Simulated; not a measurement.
Entries from a set of simulations; values are calculated unless marked as measured.

(6,6) carbon nanotube bundle (120 atoms): cost and accuracy of settings. The cell holds 120 atoms: 120 C. Cell: a = 11.438 Å, b = 11.438 Å, c = 12.136 Å, α = 90.0°, β = 90.0°, γ = 120.0°. It derives from C (graphene). graphene sheet (a = 2.46 A) rolled into an (6,6) tube of diameter 8.14 A, 5 periods, hexagonal bundle with 3.3 A between walls; minimised with a classical potential (cell length normal to the plane free). The structure's axis is c. The calculation used Kohn-Sham DFT, PBE+D4, PAW (set soft_2), plane waves (and 2 further levels or steps), with cutoff 420 eV, 2×2×1 k-mesh, Fermi-Dirac occupations, smearing width 0.05 eV, threads 4, repeats 1×1×1 in one of its runs. The free energy per atom is -250.9441 eV/atom, the density is 1.741 g/cm³ and the pressure is 9.285 GPa. The r.m.s. force component is 0.1846 eV/Å. The wall time of the 7 DFT runs is 8.8 min. It took 7 runs, 8.8 min in all on 4 threads of Intel Xeon Platinum 8259CL at 2.50GHz (Skylake/Cascade Lake), shared host (the runs of this entry). Tightening the reference moves its forces by 0.051 % with a cutoff of 500 eV and 80 % with the k-mesh 3×3×2, so it isn't converged in k-sampling. Of the other numerical variants, support functions medium (1.7 %), cutoff 300 eV (15 %) and Γ point alone (33 %) lie over 1 %. The change to JTH PAW set (780 eV) moves the forces by 4.6 meV/Å r.m.s. (2.5 %). The program's warnings: structure snapped to symmetry and xc potential rough in thin density. At 120 atoms the run with support functions medium takes roughly 5.7 times the time of plane waves (whose run also made extra analyses, so the like-for-like ratio is larger), in 12 SCF cycles against 7. No gap is quoted: a carbon tube of such indices can be metallic, and the k-points needn't hold the crossing of its bands.

[Hosts, paths, dates, database ids (printed as entryN), source tags and the programs' standing remarks are cut or masked in the printed files.]
